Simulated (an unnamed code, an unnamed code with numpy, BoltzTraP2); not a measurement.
# CsH (invented, NiAs type): band edges, effective masses and transport, part 2 of 3

Aim: where do the bands of CsH (invented, NiAs type) have their extrema, how heavy are electrons and holes, and what Seebeck coefficient follows?

unnamed code; DFT PBEsol, scalar-relativistic, plane waves, PAW.

So far, gap on the ground-state mesh (eV): step 2 (a first look on a coarse mesh) 1.87; step 3 (relaxing cell and atoms, k-mesh 9×9×4, smearing width 0.02 eV) 2.16. The relaxed cell has a = 4.284, c = 7.686 Å (conventional setting).

### 6. Effective masses

The curvature is taken from levels at small steps around each extremum, in 13 directions and at two step lengths.

Contents of input.yaml:

```yaml
crystal:
  lattice:
    - [4.2836901746, 0.0, 0.0]
    - [-2.1418450873, 3.7097845132, 0.0]
    - [0.0, 0.0, 7.685772845]
  atoms:
    - { symbol: Cs, position: [0.0, 0.0, 0.0] }
    - { symbol: Cs, position: [0.0, 0.0, 0.5] }
    - { symbol: H, position: [0.3333333333, 0.6666666667, 0.25] }
    - { symbol: H, position: [0.6666666667, 0.3333333333, 0.75] }
kpoints:
  mp_grid: { grid: [9, 9, 4] }
hamiltonian:
  xc: pbesol
scf:
  occupations: { method: gaussian, width: 0.01 }
  n_extra_bands: 10
output:
  eigenvalues: true
  eigenstates:
    kpoints:
      - [0.0, -0.5, 0.0]
      - [0.005454164, -0.502727082, 0.0]
      - [0.0, -0.495276556, 0.0]
      - [0.0, -0.5, 0.00978583]
      - [0.003856676, -0.498588359, 0.0]
      - [0.003856676, -0.505268318, 0.0]
      - [0.003856676, -0.501928338, 0.006919627]
      - [0.003856676, -0.501928338, -0.006919627]
      [... 204 more points cut here ...]
checkpoint:
  read: start.run
  write: ck
  compress: false
  write_wavefunctions: false
  write_every: 100000
```

Launch:

```console
$ dft run input.yaml --threads 2 --pin off --max-ram 5120MiB --backend cpu --events-out ev --progress --plain --runs-dir out
```

Numbers of over 12 decimals in the logs are rounded to 6 here.

The log of the run:

```text
[...]
Crystal: 4 atoms, lattice volume = 122.139 Å³
Basis set: ecut = 420 eV, 2383 PW (Γ)
Bands: 20, of which v1, the nominal top of the filled ones, is band 10 counted from 1 (9 counted from 0)
Symmetry: 24 space group operations
[...]
k-points: 36 of 324
[...]
SCF iter   3: F=-11203.492409 eV  HF=-11203.492409 eV  |F-HF|=6.55e-11  |Δ(HF+E_count)|=  1.02e-10  Δρ=4.42e-7  dr2=1.72e-10  ethr=2.24e-12  ⟨swp⟩=1.0  Hψ=1591  notcnv=0
SCF 1 converged in 3 iterations: F = -11203.492409 eV  dr2 = 1.72e-10
[...]
SCF converged after 3 iterations
Free energy (F): -11203.492409 eV
[...]
Internal energy: -11203.492409 eV  (E = F + TS)
E sigma→0 (E₀):  -11203.492409 eV
Fermi energy:    4.710196 eV
[...]
--- Band table (eV; the first three rows and the last of 36) ---
  k-point 0: bands = [... 6 lower, -4.1323, -4.0084, 1.8136, 3.5581, 6.1327, 7.1194, 8.5561, 8.5561, ... 6 higher]
  k-point 1: bands = [... 6 lower, -4.1554, -4.1554, 2.0599, 3.2408, 6.5162, 7.3065, 8.6650, 8.6650, ... 6 higher]
  k-point 2: bands = [... 6 lower, -4.2103, -4.2103, 2.6251, 2.6251, 7.1838, 7.1838, 8.9639, 8.9639, ... 6 higher]
  k-point 35: bands = [... 6 lower, -4.5841, -4.5841, 3.0791, 3.0791, 7.0154, 7.0154, 8.9169, 8.9169, ... 6 higher]
```

Run time: 12 s. Hardware: 2 threads of Arm Neoverse V2, shared host; peak memory 0.49 GiB.

Numbers from this step:

| Quantity | Value |
| --- | --- |
| gap | 2.002 eV |
| least direct gap at the extrema | 2.002 eV |

Principal masses from central differences at 0.008 and 0.03 1/Å; none where several bands meet, where no mass tensor could be fitted or where the gap at the point is too small for a parabola. Band extrema:

| band | point | k1 | k2 | k3 | valleys in the zone | degeneracy | E - E_VBM (eV) | direct gap there (eV) | m1 (m_e) | m2 (m_e) | m3 (m_e) | DOS mass of one valley (m_e) | conductivity mass (m_e) | non-parabolicity (1/eV) |
| --- | --- | --- | --- | --- | --- | --- | --- | --- | --- | --- | --- | --- | --- | --- |
| conduction | M | 0 | -0.5 | 0 | 3 | 1 | 2.002 | 2.002 | 0.374 | 0.518 | 0.662 | 0.504 | 0.491 | - |
| conduction | Γ | 0 | 0 | 0 | 1 | 1 | 2.433 | 2.575 | 0.352 | 0.435 | 0.435 | 0.405 | 0.403 | - |
| valence | M | 0 | -0.5 | 0 | 3 | 1 | 0 | 2.002 | 0.484 | 0.621 | 0.883 | 0.643 | 0.624 | - |
| valence | Γ | 0 | 0 | 0 | 1 | 1 | -0.1411 | 2.575 | 0.449 | 0.876 | 0.885 | 0.703 | 0.667 | - |

Cartesian directions of the cell. Directional masses, by row:

| band | point | branch from the edge | offset from the edge (eV) | m along 100 (m_e) | m along 010 (m_e) | m along 001 (m_e) | m along 110 (m_e) | m along 101 (m_e) | m along 011 (m_e) | m along 111 (m_e) |
| --- | --- | --- | --- | --- | --- | --- | --- | --- | --- | --- |
| conduction | M | 1 | 0 | 0.518 | 0.374 | 0.662 | 0.435 | 0.581 | 0.478 | 0.491 |
| conduction | Γ | 1 | 0 | 0.434 | 0.435 | 0.352 | 0.435 | 0.39 | 0.389 | 0.403 |
| valence | M | 1 | 0 | 0.881 | 0.483 | 0.62 | 0.625 | 0.728 | 0.544 | 0.625 |
| valence | Γ | 1 | 0 | 0.889 | 0.886 | 0.45 | 0.889 | 0.596 | 0.603 | 0.656 |

The band alignment (eV, zero at the valence-band maximum):

|  | energy (eV) |
| --- | --- |
| conduction M | 2.00 |
| conduction Γ | 2.43 |
| valence M | 0.00 |
| valence Γ | -0.14 |

The refined gap is 2.002 eV, 154 meV under the value on the ground-state mesh, which misses an extremum. Spin–orbit coupling is left out, and with these heavy atoms it can move the edges and change the masses.

### 7. Transport from the interpolated bands

The bands are interpolated by star functions and summed on a fine mesh. With rigid bands and one relaxation time τ, the Seebeck coefficient is free of τ and the conductivities scale with it.

This step: DFT PBEsol, scalar-relativistic, plane waves, PAW (unnamed code with numpy post-processing).

This step gave:

```yaml
hole_density_of_states_mass_at_300_k: 1.43 m_e, all valleys
electron_density_of_states_mass_at_300_k: 1.09 m_e, all valleys; rough where light
gap_used: 2.002 eV
```

Rigid bands, constant relaxation time; rows that the mesh does not resolve are left out; y agrees with x. Transport, by row, the first 40 of 48 rows:

| T (K) | doping (cm^-3, + holes) | mu - E_VBM (eV) | S x (uV/K) | S z (uV/K) | sigma/tau x (1/(Ω m s)) | sigma/tau z (1/(Ω m s)) | kappa_e/tau x (W/(m K s)) | kappa_e/tau z (W/(m K s)) | S² sigma/tau x (W/(m K² s)) | S² sigma/tau z (W/(m K² s)) | R_H, B along z (cm³/C) | Lorenz number (1e-8 V²/K²) | conductivity mass (m_e) | minority/majority carriers | mean S with tau ~ 1/DOS (uV/K) |
| --- | --- | --- | --- | --- | --- | --- | --- | --- | --- | --- | --- | --- | --- | --- | --- |
| 300 | -1.00e21 | 2.315 | -34.7 | -35.1 | 5.43e19 | 3.26e19 | 3.89e14 | 2.44e14 | 6.55e10 | 4.02e10 | -0.00618 | 2.41 | 0.599 | 5.50e-41 | -17.7 |
| 300 | -3.00e20 | 2.146 | -70.7 | -64.6 | 1.76e19 | 1.21e19 | 1.20e14 | 7.91e13 | 8.79e10 | 5.06e10 | -0.0205 | 2.24 | 0.536 | 1.20e-37 | -42.7 |
| 300 | -1.00e20 | 2.065 | -129 | -129.7 | 6.03e18 | 4.24e18 | 3.75e13 | 2.50e13 | 1.00e11 | 7.13e10 | -0.0613 | 2.04 | 0.518 | 8.80e-36 | -95.3 |
| 300 | -3.00e19 | 2.012 | -215.9 | -220.6 | 1.84e18 | 1.26e18 | 1.06e13 | 7.03e12 | 8.57e10 | 6.13e10 | -0.205 | 1.91 | 0.514 | 2.20e-34 | -176.8 |
| 300 | -1.00e19 | 1.978 | -305.2 | -311.2 | 6.17e17 | 4.17e17 | 3.45e12 | 2.28e12 | 5.75e10 | 4.04e10 | -0.614 | 1.85 | 0.512 | 2.50e-33 | -263.5 |
| 300 | -3.00e18 | 1.944 | -407 | -413.5 | 1.86e17 | 1.25e17 | 1.02e12 | 6.77e11 | 3.07e10 | 2.13e10 | -2.05 | 1.83 | 0.512 | 3.10e-32 | -364.3 |
| 300 | -1.00e18 | 1.915 | -501.1 | -507.8 | 6.19e16 | 4.15e16 | 3.41e11 | 2.25e11 | 1.55e10 | 1.07e10 | -6.14 | 1.83 | 0.512 | 2.80e-31 | -458 |
| 300 | -1.00e17 | 1.855 | -699.3 | -706 | 6.19e15 | 4.15e15 | 3.40e10 | 2.25e10 | 3.03e9 | 2.07e9 | -61.4 | 1.83 | 0.512 | 2.90e-29 | -656 |
| 300 | 1.00e17 | 0.1566 | 733.9 | 739.8 | 4.09e15 | 4.17e15 | 2.25e10 | 2.31e10 | 2.20e9 | 2.28e9 | 57.7 | 1.84 | 0.685 | 2.90e-29 | 685.7 |
| 300 | 1.00e18 | 0.0968 | 535.6 | 541.6 | 4.08e16 | 4.17e16 | 2.25e11 | 2.31e11 | 1.17e10 | 1.22e10 | 5.77 | 1.84 | 0.685 | 2.90e-31 | 487.5 |
| 300 | 3.00e18 | 0.068 | 441.4 | 447.2 | 1.22e17 | 1.25e17 | 6.75e11 | 6.94e11 | 2.39e10 | 2.50e10 | 1.92 | 1.84 | 0.685 | 3.10e-32 | 393.4 |
| 300 | 1.00e19 | 0.0355 | 339 | 344.7 | 4.07e17 | 4.17e17 | 2.26e12 | 2.33e12 | 4.68e10 | 4.96e10 | 0.577 | 1.86 | 0.687 | 2.70e-33 | 291.6 |
| 300 | 3.00e19 | 0.003 | 248.2 | 253.4 | 1.21e18 | 1.25e18 | 6.88e12 | 7.09e12 | 7.46e10 | 8.03e10 | 0.192 | 1.89 | 0.69 | 2.50e-34 | 202.1 |
| 300 | 1.00e20 | -0.0418 | 157.1 | 160.5 | 3.93e18 | 4.15e18 | 2.38e13 | 2.46e13 | 9.71e10 | 1.07e11 | 0.0577 | 2 | 0.703 | 1.30e-35 | 113.8 |
| 300 | 3.00e20 | -0.1044 | 92.5 | 92.2 | 1.11e19 | 1.19e19 | 7.36e13 | 7.75e13 | 9.48e10 | 1.01e11 | 0.0193 | 2.2 | 0.744 | 4.00e-37 | 49.6 |
| 300 | 1.00e21 | -0.216 | 51.1 | 49.2 | 3.15e19 | 3.30e19 | 2.21e14 | 2.34e14 | 8.23e10 | 7.99e10 | 0.00584 | 2.35 | 0.881 | 1.60e-39 | 12.9 |
| 600 | -1.00e21 | 2.307 | -68 | -72.3 | 5.36e19 | 3.34e19 | 7.29e14 | 4.97e14 | 2.48e11 | 1.74e11 | -0.00619 | 2.32 | 0.602 | 5.50e-21 | -36.8 |
| 600 | -3.00e20 | 2.13 | -128.8 | -121.5 | 1.72e19 | 1.15e19 | 2.16e14 | 1.43e14 | 2.86e11 | 1.69e11 | -0.0205 | 2.08 | 0.552 | 5.60e-19 | -86.1 |
| 600 | -1.00e20 | 2.034 | -205.9 | -200.7 | 5.89e18 | 4.02e18 | 6.90e13 | 4.46e13 | 2.49e11 | 1.62e11 | -0.0615 | 1.93 | 0.535 | 1.10e-17 | -159.9 |
| 600 | -3.00e19 | 1.956 | -302.6 | -299.2 | 1.78e18 | 1.22e18 | 2.02e13 | 1.30e13 | 1.63e11 | 1.09e11 | -0.205 | 1.86 | 0.53 | 1.60e-16 | -254.9 |
| 600 | -1.00e19 | 1.895 | -395.2 | -392.4 | 5.96e17 | 4.07e17 | 6.68e12 | 4.27e12 | 9.31e10 | 6.27e10 | -0.615 | 1.84 | 0.529 | 1.60e-15 | -346.8 |
| 600 | -3.00e18 | 1.831 | -498.2 | -495.7 | 1.79e17 | 1.22e17 | 2.00e12 | 1.28e12 | 4.44e10 | 3.00e10 | -2.05 | 1.83 | 0.528 | 1.80e-14 | -449.6 |
| 600 | -1.00e18 | 1.774 | -592.7 | -590.2 | 5.97e16 | 4.07e16 | 6.65e11 | 4.25e11 | 2.10e10 | 1.42e10 | -6.15 | 1.83 | 0.528 | 1.60e-13 | -544 |
| 600 | -1.00e17 | 1.655 | -791 | -788.6 | 5.97e15 | 4.07e15 | 6.65e10 | 4.25e10 | 3.74e9 | 2.53e9 | -61.5 | 1.83 | 0.528 | 1.70e-11 | -742.3 |
| 600 | 1.00e17 | 0.3713 | 832.5 | 835.4 | 3.67e15 | 3.87e15 | 4.07e10 | 4.40e10 | 2.54e9 | 2.70e9 | 58.6 | 1.87 | 0.755 | 1.70e-11 | 770.3 |
| 600 | 1.00e18 | 0.2522 | 634.2 | 637 | 3.67e16 | 3.87e16 | 4.07e11 | 4.40e11 | 1.47e10 | 1.57e10 | 5.86 | 1.87 | 0.755 | 1.60e-13 | 572 |
| 600 | 3.00e18 | 0.1951 | 539.7 | 542.5 | 1.10e17 | 1.16e17 | 1.22e12 | 1.32e12 | 3.20e10 | 3.41e10 | 1.95 | 1.87 | 0.755 | 1.80e-14 | 477.5 |
| 600 | 1.00e19 | 0.132 | 436.5 | 439.2 | 3.66e17 | 3.86e17 | 4.07e12 | 4.41e12 | 6.97e10 | 7.45e10 | 0.586 | 1.87 | 0.756 | 1.60e-15 | 374.3 |
| 600 | 3.00e19 | 0.0727 | 343.4 | 346 | 1.09e18 | 1.15e18 | 1.22e13 | 1.33e13 | 1.29e11 | 1.38e11 | 0.196 | 1.88 | 0.76 | 1.70e-16 | 281.3 |
| 600 | 1.00e20 | 0.0019 | 245.2 | 247.3 | 3.57e18 | 3.79e18 | 4.08e13 | 4.47e13 | 2.15e11 | 2.32e11 | 0.0587 | 1.93 | 0.774 | 1.30e-17 | 182.8 |
| 600 | 3.00e20 | -0.077 | 164.9 | 166.4 | 1.02e19 | 1.09e19 | 1.21e14 | 1.36e14 | 2.77e11 | 3.01e11 | 0.0196 | 2.01 | 0.812 | 9.50e-19 | 101.6 |
| 600 | 1.00e21 | -0.1977 | 96.2 | 101.9 | 2.94e19 | 3.14e19 | 3.60e14 | 4.37e14 | 2.72e11 | 3.26e11 | 0.00594 | 2.14 | 0.937 | 2.70e-20 | 35.8 |
| 900 | -1.00e21 | 2.292 | -98.7 | -106.1 | 5.26e19 | 3.39e19 | 1.02e15 | 7.16e14 | 5.12e11 | 3.81e11 | -0.0062 | 2.21 | 0.608 | 4.00e-14 | -57.4 |
| 900 | -3.00e20 | 2.102 | -173 | -170.2 | 1.68e19 | 1.10e19 | 3.01e14 | 2.10e14 | 5.03e11 | 3.19e11 | -0.0206 | 2.03 | 0.569 | 1.50e-12 | -123.1 |
| 900 | -1.00e20 | 1.985 | -257 | -252.9 | 5.71e18 | 3.81e18 | 9.84e13 | 6.74e13 | 3.77e11 | 2.44e11 | -0.0617 | 1.93 | 0.555 | 2.10e-11 | -204.6 |
| 900 | -3.00e19 | 1.88 | -356.7 | -352.7 | 1.73e18 | 1.16e18 | 2.92e13 | 1.98e13 | 2.20e11 | 1.44e11 | -0.206 | 1.89 | 0.55 | 2.70e-10 | -303.3 |
| 900 | -1.00e19 | 1.791 | -450.2 | -446.3 | 5.77e17 | 3.87e17 | 9.69e12 | 6.57e12 | 1.17e11 | 7.70e10 | -0.617 | 1.87 | 0.549 | 2.50e-9 | -396.5 |
| 900 | -3.00e18 | 1.697 | -553.5 | -549.7 | 1.73e17 | 1.16e17 | 2.90e12 | 1.97e12 | 5.31e10 | 3.51e10 | -2.06 | 1.87 | 0.548 | 2.90e-8 | -499.7 |
| 900 | -1.00e18 | 1.611 | -648 | -644.2 | 5.78e16 | 3.87e16 | 9.68e11 | 6.55e11 | 2.43e10 | 1.61e10 | -6.17 | 1.87 | 0.548 | 2.60e-7 | -594.2 |
| 900 | -1.00e17 | 1.433 | -846.4 | -842.6 | 5.78e15 | 3.87e15 | 9.73e10 | 6.61e10 | 4.14e9 | 2.75e9 | -61.7 | 1.88 | 0.548 | 2.60e-5 | -792.6 |

Mean of the diagonal. Seebeck coefficient against p-type doping:

| p-type doping (cm^-3) | 300 K (μV/K) | 600 K (μV/K) | 900 K (μV/K) |
| --- | --- | --- | --- |
| 1.0e17 | 736 | 834 | 896 |
| 1.0e18 | 538 | 635 | 697 |
| 3.0e18 | 443 | 541 | 603 |
| 1.0e19 | 341 | 437 | 499 |
| 3.0e19 | 250 | 344 | 406 |
| 1.0e20 | 158 | 246 | 305 |
| 3.0e20 | 92.4 | 165 | 218 |
| 1.0e21 | 50.5 | 98.1 | 137 |

The density of states has structure finer than the step of the table below, so its rows give means over 0.2 eV, whole bins alone (the curve runs from -1.5 to 3.5 eV). Peaks (eV: height): -0.64: 6.69, 3.36: 5.87.

Table of density of states by energy, zero at the valence-band maximum; means over each step:

| energy (eV) | density of states (states/eV/cell) |
| --- | --- |
| -1.4 | 0.542 |
| -1.2 | 1.93 |
| -1.0 | 3.63 |
| -0.8 | 4.57 |
| -0.6 | 5.24 |
| -0.4 | 2.54 |
| -0.2 | 0.975 |
| 0.0 | 0.153 |
| 0.2 | 0 |
| 0.4 | 0 |
| 0.6 | 0 |
| 0.8 | 0 |
| 1.0 | 0 |
| 1.2 | 0 |
| 1.4 | 0 |
| 1.6 | 0 |
| 1.8 | 0 |
| 2.0 | 0.0980 |
| 2.2 | 0.456 |
| 2.4 | 0.777 |
| 2.6 | 1.12 |
| 2.8 | 1.62 |
| 3.0 | 2.32 |
| 3.2 | 3.22 |
| 3.4 | 5.23 |

Settings: bands on 18×18×8 points, 1205 star functions (5 a point), sums on 105×105×50; no shift of the gap.

The thermal density-of-states mass of electrons, 1.1 mₑ, agrees with 1.0 mₑ from the curvature and the valley count.

### 8. BoltzTraP2

A public code on the same bands checks the own sums.

This step: DFT PBEsol, scalar-relativistic, plane waves, PAW; rigid bands, constant relaxation time (BoltzTraP2 26.3.1).

Launch:

```console
$ btp2 -vv -n 2 interpolate -m 10 -e -0.11 -E 0.11 boltztrap.boltztrap
$ btp2 -vv -n 2 integrate interpolation.bt2 300:801:250
```

The log of the run:

```text
[... loader messages cut ...]
INFO    │ successfully loaded a VASP calculation
INFO    │ Fermi energy: 0.172720
INFO    │ Number of independent second-order linear response tensors: 2
INFO    │ Nvalence (before BANDANA) = 20.0
INFO    │ BANDANA output
INFO    │ 8 0.066648 0.113156 True
INFO    │ 9 0.096469 0.135941 True
INFO    │ 10 0.209498 0.268624 True
INFO    │ 11 0.237353 0.282221 True
INFO    │ 12 0.268859 0.332753 True
INFO    │ Nvalence (after BANDANA chops off low and high lying bands) = 4.0
INFO    │ there are 185 irreducible k points in the input
INFO    │ 1850 irreducible k points have been requested
INFO    │ 24 unique rotations
INFO    │ 44400 total k points in the sphere
INFO    │ 2190 irreducible k points have been generated
INFO    │ the interpolation took 0.278 s
INFO    │ about to save the results to <dir>
INFO    │ saving the results took 0.0712 s
INFO    │ successfully loaded a BT2 calculation
INFO    │ Fermi energy: 0.172720
INFO    │ sucessfully loaded interpolation.bt2
INFO    │ rebuilding the bands took 0.485 s
INFO    │ computing the DOS took 0.246 s
INFO    │ smoothing the DOS took 0.000489 s
INFO    │ Temperatures: [300. 550. 800.]
INFO    │ Fermi level from DFT: 0.172720
INFO    │ Refined Fermi level: 0.172675
INFO    │ Intrinsic chemical potential for each T: [0.17267479 0.17267479 0.17267479]
INFO    │ Chemical potentials: [0.09013043 0.09060482 0.09107921 0.09155361 0.092028   0.09250239
INFO    │  ...
INFO    │ computing the FD moments took 0.111 s
INFO    │ trace output file: interpolation.trace
INFO    │ conductivity/seebeck output file: interpolation.condtens
INFO    │ Hall coefficient output file: interpolation.halltens
INFO    │ JSON output file: interpolation.btj
```

The job ended after 4.2 s (2 threads; peak memory 0.49 GiB; 4.6 s of CPU time).

(Continued in part 3 of 3.)

[Launcher and loader lines and one remark on files are left out of these logs.]

[Logs are printed without paths, hosts, clocks, repeated set-up lines and the standing remarks that a program may print on its own settings, such as how far it seeks lower states.]

[Hosts, paths, dates, database ids (printed as entryN), source tags and the programs' standing remarks are cut or masked in the printed files.]
